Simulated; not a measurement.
# Settings and their price: rock-salt TiC, an end member of the NbC–TiC series (64 atoms)

The cell holds 64 atoms: 32 Ti and 32 C. Its edges and angles: a = 8.656 Å, b = 8.656 Å, c = 8.656 Å, α = 90.0°, β = 90.0°, γ = 90.0°. It derives from TiC. Rock-salt NbC, 2 x 2 x 2 conventional cells, 32 of 32 Nb sites given to Ti at random (x = 1.000), lattice by Vegard's rule (a = 4.328 Å); not relaxed, displaced by a Gaussian of 0.02 Å.

Geometry: as built.

Reference run: Kohn-Sham DFT, PBE, PAW (set soft_2), plane waves, cutoff 420 eV, k-mesh 2×2×2, fermi-dirac smearing of 0.05 eV.

```
r.m.s. force component : 0.3436 eV/Å
pressure               : 1.049 GPa
SCF cycles             : 6
time                   : 65 s on 4 threads of Arm Neoverse V2, shared host
```

**Question.** The same geometry is run again with each of these changes. How far do the results move, and how long does each run take?
- cutoff 350 eV
- functional LDA
- dispersion D3(BJ)
- support functions low

Each row is set against the plane-wave reference (Kohn-Sham DFT, PBE, PAW (set soft_2), plane waves; r.m.s. force component 0.344 eV/Å). Energies are set beside the reference only for runs with its functional, potentials and electron count. The program adds a Pulay correction for the finite basis to its stress, so pressure follows the cutoff otherwise than in a code without one. Times are for 4 threads of Arm Neoverse V2, shared host. The reference's time includes the DOS, ELF and grids, which some other runs skip.

| run | Δ force, r.m.s. (meV/Å) | share of r.m.s. force (%) | Δ energy (meV/atom) | Δ pressure (GPa) | cycles | time | host memory (GiB) |
| --- | --- | --- | --- | --- | --- | --- | --- |
| reference | - | - | - | - | 6 | 65 s | 4.6 |
| cutoff 350 eV | 1.45 | 0.421 | 18.2 | 0.172 | 7 | 48 s | 3.9 |
| functional LDA | 17.4 | 5.05 | - | -12.9 | 7 | 61 s | 4.6 |
| dispersion D3(BJ) | 0.492 | 0.143 | - | -7.33 | 6 | 57 s | 4.6 |
| support functions low | 0.273 | 0.0794 | -2.64 | -0.0508 | 9 | 96 s | 2.4 |

Among the changes of functional, dispersion, potentials or spin set against this reference, functional LDA moves the forces most, by 17 meV/Å r.m.s. (5.1 %). Among numerical settings the force difference runs from 0.27 meV/Å (support functions low) to 1.4 meV/Å (cutoff 350 eV). At 64 atoms the run with support functions low takes roughly 1.5 times the time of plane waves (whose run also made extra analyses, so the like-for-like ratio is larger), in 9 SCF cycles against 6. Differences between support functions and plane waves include what basis error the plane-wave run still has. 

[Logs are printed without paths, hosts, clocks, repeated set-up lines and the standing remarks that a program may print on its own settings, such as how far it seeks lower states.]

[Hosts, paths, dates, database ids (printed as entryN), source tags and the programs' standing remarks are cut or masked in the printed files.]
